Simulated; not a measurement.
# Scatterers in a linear Bi chain, part 2 of 5

Aim: how strongly do single defects scatter electrons in this chain?

DFT PBE, plane waves, PAW; relaxation of a chain's period (the session's first sound run).

So far. Step 2 (Relaxing the period): The cell's length comes to 2.855 Å with no moment.

## (3) The perfect wire

This step: DFT PBE, plane waves, PAW; channels and complex bands of a perfect chain.

At the relaxed period the Bloch states of the perfect chain are found at each energy: those that move forward count the open channels, and those that decay describe how a disturbance dies away inside the wire itself. An energy step of 0.035 eV is under the 0.039 eV that the program asks for its thermal average at 300 K.

input.yaml

```yaml
crystal:
  lattice:
    - [7.5, 0.0, 0.0]
    - [0.0, 7.5, 0.0]
    - [0.0, 0.0, 2.8550739585]
  atoms:
    - { symbol: Bi, position: [0.5, 0.5, 0.0] }
kpoints:
  mp_grid: { grid: [1, 1, 29] }
scf:
  occupations: { method: fermi_dirac, width: 0.05 }
hamiltonian:
  xc: pbe
output:
  transmission:
    e_range: [-2, 2]
    de: 0.035
    kmesh: [1, 1]
    reduced_basis: true
    leads: [[0, 0]]
```

Launch:

```sh
> dft run input.yaml --threads 4 --pin off --max-ram 8192MiB --backend cpu --events-out ev --progress --plain --runs-dir out
```

Numbers of over 12 decimals in the logs are rounded to 6 here.

The log of the run:

```text
[...]
Crystal: 1 atoms, lattice volume = 160.598 Å³
Basis set: ecut = 420 eV, 3145 PW (Γ)
Bands: 12, of which v1, the nominal top of the filled ones, is band 8 counted from 1 (7 counted from 0)
Symmetry: 16 space group operations
[...]
k-points: 15 of 29
[...]
SCF iter   1: F=—  HF=-12395.375921 eV  |F-HF|=—  |Δ(HF+E_count)|=         —  Δρ=1.55e-3  dr2=7.25e-3  ethr=1.77e-3  ⟨swp⟩=6.2  Hψ=1237  notcnv=0
[...]
SCF iter   6: F=-12395.375206 eV  HF=-12395.375206 eV  |F-HF|=3.33e-9  |Δ(HF+E_count)|=   1.38e-7  Δρ=2.08e-6  dr2=2.39e-8  ethr=6.67e-10  ⟨swp⟩=3.8  Hψ=737  notcnv=0
SCF 1 converged in 6 iterations: F = -12395.375206 eV  dr2 = 2.39e-8
[...]
transmission: 4 of 24 steps passed
transmission: 8 of 24 steps passed
[...]
transmission: 24 of 24 steps passed
SCF converged after 6 iterations
Free energy (F): -12395.375206 eV
[...]
Internal energy: -12395.361238 eV  (E = F + TS)
E sigma→0 (E₀):  -12395.368222 eV
Entropy (-TS):   -0.013968 eV (-13.968 meV/atom)
Fermi energy:    -1.424776 eV
[...]
--- Band table (eV; the first three rows and the last of 15) ---
  k-point 0: bands = [... 4 lower, -23.7663, -13.1295, -2.9472, -2.9472, 1.4988, 3.0381, 4.4087, 4.8941]
  k-point 1: bands = [... 4 lower, -23.7702, -13.1077, -2.9217, -2.9217, 1.5199, 3.0594, 4.4292, 4.9164]
  k-point 2: bands = [... 4 lower, -23.7816, -13.0421, -2.8454, -2.8454, 1.5834, 3.1232, 4.4906, 4.9832]
  k-point 14: bands = [... 4 lower, -23.5716, -9.4396, -5.1133, 0.4464, 0.4464, 4.9903, 4.9903, 5.7283]
--- Transmission ---
  basis      : 497 plane waves across, 4 finite elements along
  points     : 1, standing for a mesh of 1 x 1
  filling    : by the input's occupations and mesh, since the crystals that have channels conduct as metals do. If one of these is a semiconductor, that mesh has misplaced its level
  energies   : 115 from -2.000000 to 1.990000 eV about the Fermi level, 0.035000 eV apart; the leads are filled to 0.000000 eV, and channels, transmission and decay are at -0.005000 eV
  crystal 0  : Bi1, at the sites [0, 0], period 2.8551 Å: whole cells are its period
    offset         : up to 0.0000 Å between an atom of the period and one for which it stands
    filled         : 27.0 meV under the level at which it is neutral
    channels       : 3.000000e0 a spin
    conductance    : 4.1323e14 S/m² at 300 K; may be off by some 0.0 % by where its bands' edges are placed, 0.0 % from the distance to neutral
```

Run time: 7.7 s. Hardware: 4 threads of Intel Xeon Platinum 8375C at 2.90GHz (Ice Lake), shared host; peak memory 0.51 GiB; 27 s of CPU time.

Reading the cycles: dr2 is the Hartree energy of the density residual (eV), the measure of convergence; HF is the Harris–Foulkes estimate of the energy, which meets the free energy F at convergence.

Numbers from this step:

```
energy at zero smearing                                  : -12395.3682 eV
channels at the energy nearest the Fermi level, one spin : 3
conductance of the lead as this run defines it           : 3.000 G₀
band gap                                                 : 0 eV
```

The open channels of the lead, one spin by energy, zero at the Fermi level:

energy (eV), open channels of the lead, one spin and a bar from the least value:
```
   -2.000       1.00 
   -1.895       1.00 
   -1.790       1.00 
   -1.685       1.00 
   -1.615       1.00 
   -1.510       3.00 ##############################
   -1.405       3.00 ##############################
   -1.300       3.00 ##############################
   -1.195       3.00 ##############################
   -1.090       3.00 ##############################
   -0.985       3.00 ##############################
   -0.915       3.00 ##############################
   -0.810       3.00 ##############################
   -0.705       3.00 ##############################
   -0.600       3.00 ##############################
   -0.495       3.00 ##############################
   -0.390       3.00 ##############################
   -0.285       3.00 ##############################
   -0.215       3.00 ##############################
   -0.110       3.00 ##############################
   -0.005       3.00 ##############################
    0.100       3.00 ##############################
    0.205       3.00 ##############################
    0.310       3.00 ##############################
    0.415       3.00 ##############################
    0.485       3.00 ##############################
    0.590       3.00 ##############################
    0.695       3.00 ##############################
    0.800       3.00 ##############################
    0.905       3.00 ##############################
    1.010       3.00 ##############################
    1.115       3.00 ##############################
    1.185       3.00 ##############################
    1.290       3.00 ##############################
    1.395       3.00 ##############################
    1.500       3.00 ##############################
    1.605       3.00 ##############################
    1.710       3.00 ##############################
    1.815       3.00 ##############################
    1.885       3.00 ##############################
```

The slowest values at each energy, most degenerate partners merged, listed up to 1.5 1/Å. Table of Im kz of the slowest decaying states by energy, zero at the Fermi level:

```
energy (eV)  decay 1 (Å⁻¹)  decay 2 (Å⁻¹)  decay 3 (Å⁻¹)  decay 4 (Å⁻¹)
     -2.000          0.325           1.16           1.32           1.40
     -1.790          0.244           1.13           1.30           1.39
     -1.615          0.144           1.11           1.28           1.37
     -1.405           1.08           1.26           1.36           1.43
     -1.195           1.06           1.24           1.34           1.40
     -0.985           1.03           1.21           1.32           1.38
     -0.810           1.01           1.19           1.31           1.37
     -0.600          0.978           1.17           1.29           1.34
     -0.390          0.948           1.15           1.27           1.32
     -0.215          0.923           1.12           1.25           1.30
     -0.005          0.891           1.10           1.24           1.28
      0.205          0.859           1.07           1.22           1.26
      0.415          0.825           1.05           1.20           1.23
      0.590          0.795           1.02           1.18           1.21
      0.800          0.759          0.996           1.16           1.19
      1.010          0.720          0.967           1.14           1.16
      1.185          0.686          0.942           1.12           1.14
      1.395          0.644          0.911           1.10           1.12
      1.605          0.598          0.879           1.08           1.09
      1.815          0.548          0.847           1.05           1.06
```

By hand: the program gives 4.1323 × 10^14 S/m² over the cell's cross-section of 56.25 Å² = 5.625 × 10^-19 m², so one cell conducts 2.324 × 10^-4 S. Divided by G0 = 2e²/h = 7.748 × 10^-5 S this is 3.00 G0, a resistance of 4.30 kΩ.

At the computed energy nearest the Fermi level there are 3 channels a spin, and the thermal average gives 3.00 G₀.

## (4) Relaxation of the scattering region, 13 atoms, spin none, defect F placed at the side, top site

This step: DFT PBE, plane waves, PAW; relaxation of a junction in a chain, ends held.

System of this step: linear Bi chain, F placed at the side, top site. The cell holds 13 atoms: 12 Bi and 1 F. Its edges and angles: a = 7.500 Å, b = 7.500 Å, c = 34.261 Å, α = 90.0°, β = 90.0°, γ = 90.0°. Regions: held atoms, 7 atoms (7 Bi); free atoms, 6 atoms (5 Bi and 1 F). Vacuum lies along a and b. The structure's axis is c.

6 atoms at the defect are free to relax, while 7 stay where the perfect chain has them, so that the ends still repeat as a lead.

input.yaml

```yaml
crystal:
  lattice:
    - [7.5, 0.0, 0.0]
    - [0.0, 7.5, 0.0]
    - [0.0, 0.0, 34.2608875023]
  atoms:
    - { symbol: Bi, position: [0.5, 0.5, 0.0] }
    - { symbol: Bi, position: [0.5, 0.5, 0.083333333] }
    - { symbol: Bi, position: [0.5, 0.5, 0.166666667] }
    - { symbol: Bi, position: [0.5, 0.5, 0.25] }
    - { symbol: Bi, position: [0.5, 0.5, 0.333333333] }
    - { symbol: Bi, position: [0.5, 0.5, 0.416666667] }
    - { symbol: Bi, position: [0.5, 0.5, 0.5] }
    - { symbol: Bi, position: [0.5, 0.5, 0.583333333] }
    - { symbol: Bi, position: [0.5, 0.5, 0.666666667] }
    - { symbol: Bi, position: [0.5, 0.5, 0.75] }
    - { symbol: Bi, position: [0.5, 0.5, 0.833333333] }
    - { symbol: Bi, position: [0.5, 0.5, 0.916666667] }
    - { symbol: F, position: [0.5, 0.765133333, 0.5] }
kpoints:
  mp_grid: { grid: [1, 1, 2] }
scf:
  occupations: { method: fermi_dirac, width: 0.05 }
hamiltonian:
  xc: pbe
relax:
  constraints: [{ sites: [0, 1, 2, 3, 9, 10, 11] }]
  f_tol: 0.03
  max_steps: 40
```

The log of the run:

```text
[...]
Crystal: 13 atoms, lattice volume = 1927.175 Å³
Basis set: ecut = 420 eV, 37683 PW (Γ), exchange–correlation on 108×108×480 points (8 copies of the dense FFT grid, shifted against one another)
Bands: 113, of which v1, the nominal top of the filled ones, is band 94 counted from 1 (93 counted from 0)
Symmetry: 4 space group operations
[...]
k-points: 2
[...]
SCF iter   1: F=—  HF=-149552.777163 eV  |F-HF|=—  |Δ(HF+E_count)|=         —  Δρ=2.23e-3  dr2=2.88e-1  ethr=1.77e-3  ⟨swp⟩=6.5  Hψ=824  notcnv=0  defer=1
[...]
SCF iter   6: F=-149552.740532 eV  HF=-149552.740534 eV  |F-HF|=1.53e-6  |Δ(HF+E_count)|=   8.79e-7  Δρ=1.16e-5  dr2=3.64e-6  ethr=1.20e-8  ⟨swp⟩=5.0  Hψ=847  notcnv=0
SCF 1 converged in 6 iterations: F = -149552.740532 eV  dr2 = 3.64e-6
[...]
relax step   1: F+E_penalty+E_count = -149552.74053241 eV  Δ(F+E_penalty+E_count) = +0.000e0 eV  max|allowed force component| = 1.947e0 eV/Å  Δτ_max = 0.0000 Å  (6 SCF iters, dr2 threshold 2.25e-5 eV, accepted)
[...]
SCF iter   5: F=-149552.902029 eV  HF=-149552.902066 eV  |F-HF|=3.75e-5  |Δ(HF+E_count)|=   3.51e-5  Δρ=3.02e-5  dr2=6.04e-5  ethr=5.35e-8  ⟨swp⟩=4.0  Hψ=947  notcnv=0
SCF 2 converged in 5 iterations: F = -149552.902029 eV  dr2 = 6.04e-5
relax step   2: F+E_penalty+E_count = -149552.90202900 eV  Δ(F+E_penalty+E_count) = -1.615e-1 eV  max|allowed force component| = 5.092e-1 eV/Å  Δτ_max = 0.1631 Å  (5 SCF iters, dr2 threshold 1.00e-4 eV, accepted)
SCF iter   1: F=—  HF=-149552.960252 eV  |F-HF|=—  |Δ(HF+E_count)|=         —  Δρ=2.94e-3  dr2=7.20e-2  ethr=4.91e-4  ⟨swp⟩=5.5  Hψ=645  notcnv=0  defer=7
[...]
SCF iter   6: F=-149552.947179 eV  HF=-149552.947179 eV  |F-HF|=5.27e-7  |Δ(HF+E_count)|=   2.29e-6  Δρ=7.21e-6  dr2=1.06e-6  ethr=8.67e-9  ⟨swp⟩=4.5  Hψ=682  notcnv=0
SCF 3 converged in 6 iterations: F = -149552.947179 eV  dr2 = 1.06e-6
relax step   3: F+E_penalty+E_count = -149552.94717871 eV  Δ(F+E_penalty+E_count) = -4.515e-2 eV  max|allowed force component| = 6.439e-2 eV/Å  Δτ_max = 0.1067 Å  (6 SCF iters, dr2 threshold 1.62e-5 eV, accepted)
[... from here on, the SCF cycles and remarks between the steps are left out ...]
relax step   4: F+E_penalty+E_count = -149552.98506838 eV  Δ(F+E_penalty+E_count) = -3.789e-2 eV  max|allowed force component| = 1.878e-1 eV/Å  Δτ_max = 0.1964 Å  (8 SCF iters, accepted)
relax step   5: F+E_penalty+E_count = -149553.03482262 eV  Δ(F+E_penalty+E_count) = -4.975e-2 eV  max|allowed force component| = 2.035e-1 eV/Å  Δτ_max = 0.1941 Å  (7 SCF iters, dr2 threshold 2.21e-6 eV, accepted)
relax step   6: F+E_penalty+E_count = -149553.06087281 eV  Δ(F+E_penalty+E_count) = -2.605e-2 eV  max|allowed force component| = 1.581e-1 eV/Å  Δτ_max = 0.1940 Å  (5 SCF iters, dr2 threshold 4.14e-5 eV, accepted)
relax step   7: F+E_penalty+E_count = -149553.06734912 eV  Δ(F+E_penalty+E_count) = -6.476e-3 eV  max|allowed force component| = 5.120e-2 eV/Å  Δτ_max = 0.0927 Å  (5 SCF iters, dr2 threshold 1.51e-5 eV, accepted)
relax step   8: F+E_penalty+E_count = -149553.07164863 eV  Δ(F+E_penalty+E_count) = -4.300e-3 eV  max|allowed force component| = 2.760e-2 eV/Å  Δτ_max = 0.1024 Å  (7 SCF iters, accepted)
relax step   9: F+E_penalty+E_count = -149553.08047995 eV  Δ(F+E_penalty+E_count) = -8.831e-3 eV  max|allowed force component| = 4.436e-2 eV/Å  Δτ_max = 0.1951 Å  (8 SCF iters, accepted)
relax step  10: F+E_penalty+E_count = -149553.09592672 eV  Δ(F+E_penalty+E_count) = -1.545e-2 eV  max|allowed force component| = 6.926e-2 eV/Å  Δτ_max = 0.1951 Å  (8 SCF iters, accepted)
relax step  11: F+E_penalty+E_count = -149553.11936667 eV  Δ(F+E_penalty+E_count) = -2.344e-2 eV  max|allowed force component| = 1.128e-1 eV/Å  Δτ_max = 0.1946 Å  (7 SCF iters, dr2 threshold 4.80e-6 eV, accepted)
relax step  12: F+E_penalty+E_count = -149553.14399007 eV  Δ(F+E_penalty+E_count) = -2.462e-2 eV  max|allowed force component| = 1.195e-1 eV/Å  Δτ_max = 0.1917 Å  (7 SCF iters, dr2 threshold 1.27e-5 eV, accepted)
relax step  13: F+E_penalty+E_count = -149553.16308952 eV  Δ(F+E_penalty+E_count) = -1.910e-2 eV  max|allowed force component| = 7.237e-2 eV/Å  Δτ_max = 0.1930 Å  (7 SCF iters, dr2 threshold 1.43e-5 eV, accepted)
relax step  14: F+E_penalty+E_count = -149553.17541817 eV  Δ(F+E_penalty+E_count) = -1.233e-2 eV  max|allowed force component| = 4.138e-2 eV/Å  Δτ_max = 0.1904 Å  (7 SCF iters, dr2 threshold 1.92e-6 eV, accepted)
relax step  15: F+E_penalty+E_count = -149553.18204923 eV  Δ(F+E_penalty+E_count) = -6.631e-3 eV  max|allowed force component| = 9.694e-3 eV/Å  Δτ_max = 0.1955 Å  (8 SCF iters, accepted)
SCF iter   1: F=—  HF=-149553.222659 eV  |F-HF|=—  |Δ(HF+E_count)|=         —  Δρ=5.08e-3  dr2=2.09e-1  ethr=1.25e-3  ⟨swp⟩=6.0  Hψ=717  notcnv=0  defer=5
[...]
SCF iter   8: F=-149553.183569 eV  HF=-149553.183569 eV  |F-HF|=8.38e-9  |Δ(HF+E_count)|=   2.90e-7  Δρ=1.11e-6  dr2=4.26e-8  ethr=5.35e-11  ⟨swp⟩=4.0  Hψ=942  notcnv=0
SCF 16 converged in 8 iterations: F = -149553.183569 eV  dr2 = 4.26e-8
relax step  16: F+E_penalty+E_count = -149553.18356946 eV  Δ(F+E_penalty+E_count) = -1.520e-3 eV  max|allowed force component| = 1.623e-2 eV/Å  Δτ_max = 0.1953 Å  (8 SCF iters, accepted)
SCF converged after 8 iterations
Free energy (F): -149553.183569 eV
[...]
Internal energy: -149553.079874 eV  (E = F + TS)
E sigma→0 (E₀):  -149553.131722 eV
Entropy (-TS):   -0.103696 eV (-7.977 meV/atom)
Fermi energy:    -1.365290 eV
[...]
--- Forces (eV/Å), atoms counted from 1 ---
  atom   1  Bi     0.00000000    -0.10412208     0.00000000
  atom   2  Bi     0.00000000     0.08976237    -0.28278405
  atom   3  Bi     0.00000000    -0.11433205     0.63757065
  atom   4  Bi     0.00000000     0.07953183     0.16075815
  atom   5  Bi     0.00000000    -0.01374526    -0.00275298
  atom   6  Bi     0.00000000     0.01623236     0.00457309
  atom   7  Bi     0.00000000    -0.00776296     0.00000000
  atom   8  Bi     0.00000000     0.01623236    -0.00457309
  atom   9  Bi     0.00000000    -0.01374526     0.00275298
  atom  10  Bi     0.00000000     0.07953183    -0.16075815
  atom  11  Bi     0.00000000    -0.11433205    -0.63757065
  atom  12  Bi     0.00000000     0.08976237     0.28278405
  atom  13  F      0.00000000    -0.00297513     0.00000000
  max |Σ_I F_I| component: 3.83e-5 eV/Å
--- Relaxed structure (16 steps of the walk, 16 accepted, 0 SCFs on fresh bases) ---
  F+E_penalty+E_count = -149553.18356946 eV   max|allowed force component| = 1.623e-2 eV/Å
  atoms:
    - { symbol: Bi, position: [0.5, 0.5, 0.0] }
    - { symbol: Bi, position: [0.5, 0.5, 0.083333] }
    - { symbol: Bi, position: [0.5, 0.5, 0.166667] }
    - { symbol: Bi, position: [0.5, 0.5, 0.250000] }
    - { symbol: Bi, position: [0.5, 0.284793, 0.327015] }
    - { symbol: Bi, position: [0.5, 0.277102, 0.409158] }
    - { symbol: Bi, position: [0.5, 0.387670, 0.500000] }
    - { symbol: Bi, position: [0.5, 0.277102, 0.590842] }
    - { symbol: Bi, position: [0.5, 0.284793, 0.672985] }
    - { symbol: Bi, position: [0.5, 0.5, 0.750000] }
    - { symbol: Bi, position: [0.5, 0.5, 0.833333] }
    - { symbol: Bi, position: [0.5, 0.5, 0.916667] }
    - { symbol: F, position: [0.5, 0.664103, 0.500000] }
```

Elapsed: 81 s, on 4 threads; peak memory 2.5 GiB.

This run has no spin polarisation although its electron count is odd.

Relaxation path:

```
step  energy less that of the first step (eV)  largest force component (eV/Å)
   1                                   0.0000                          1.9467
   2                                  -0.1615                          0.5092
   3                                  -0.2066                          0.0644
   4                                  -0.2445                          0.1878
   5                                  -0.2943                          0.2035
   6                                  -0.3203                          0.1581
   7                                  -0.3268                          0.0512
   8                                  -0.3311                          0.0276
   9                                  -0.3399                          0.0444
  10                                  -0.3554                          0.0693
  11                                  -0.3788                          0.1128
  12                                  -0.4035                          0.1195
  13                                  -0.4226                          0.0724
  14                                  -0.4349                          0.0414
  15                                  -0.4415                          0.0097
  16                                  -0.4430                          0.0162
```

Forces are held to the 4 operations that the run works with; a distortion that breaks them can't arise in this run.

The atoms that moved most (Å):

```
atom     dx      dy      dz  length
 Bi6  0.000  -1.672  -0.257   1.691
 Bi8  0.000  -1.672   0.257   1.691
 Bi5  0.000  -1.614  -0.216   1.629
 Bi9  0.000  -1.614   0.216   1.629
 Bi7  0.000  -0.842   0.000   0.842
 F13  0.000  -0.758   0.000   0.758
```

The relaxed structure:

```cif
data_structure
_symmetry_space_group_name_H-M 'P 1'
_symmetry_Int_Tables_number 1
_cell_length_a 7.5000
_cell_length_b 7.5000
_cell_length_c 34.2609
_cell_angle_alpha 90.000
_cell_angle_beta 90.000
_cell_angle_gamma 90.000
_cell_volume 1927.17
loop_
_atom_site_label
_atom_site_type_symbol
_atom_site_fract_x
_atom_site_fract_y
_atom_site_fract_z
_atom_site_occupancy
Bi1 Bi 0.50000 0.50000 0.00000 1
Bi2 Bi 0.50000 0.50000 0.08333 1
Bi3 Bi 0.50000 0.50000 0.16667 1
Bi4 Bi 0.50000 0.50000 0.25000 1
Bi5 Bi 0.50000 0.28479 0.32701 1
Bi6 Bi 0.50000 0.27710 0.40916 1
Bi7 Bi 0.50000 0.38767 0.50000 1
Bi8 Bi 0.50000 0.27710 0.59084 1
Bi9 Bi 0.50000 0.28479 0.67299 1
Bi10 Bi 0.50000 0.50000 0.75000 1
Bi11 Bi 0.50000 0.50000 0.83333 1
Bi12 Bi 0.50000 0.50000 0.91667 1
F13 F 0.50000 0.66410 0.50000 1
```

Numbers from this step:

| Property | Result |
| --- | --- |
| energy at zero smearing | -149553.1317 eV |

The largest force component on a free atom ends at 0.016 eV/Å, under the limit of 0.03. F ends nearest to Bi at 2.07 Å. 5 atoms of the wire itself, hydrogen apart, moved by over 0.45 Å, up to 1.69 Å.

(Part 2 of 5 ends here.)

[Logs are printed without paths, hosts, clocks, repeated set-up lines and the standing remarks that a program may print on its own settings, such as how far it seeks lower states.]

[Hosts, paths, dates, database ids (printed as entryN), source tags and the programs' standing remarks are cut or masked in the printed files.]
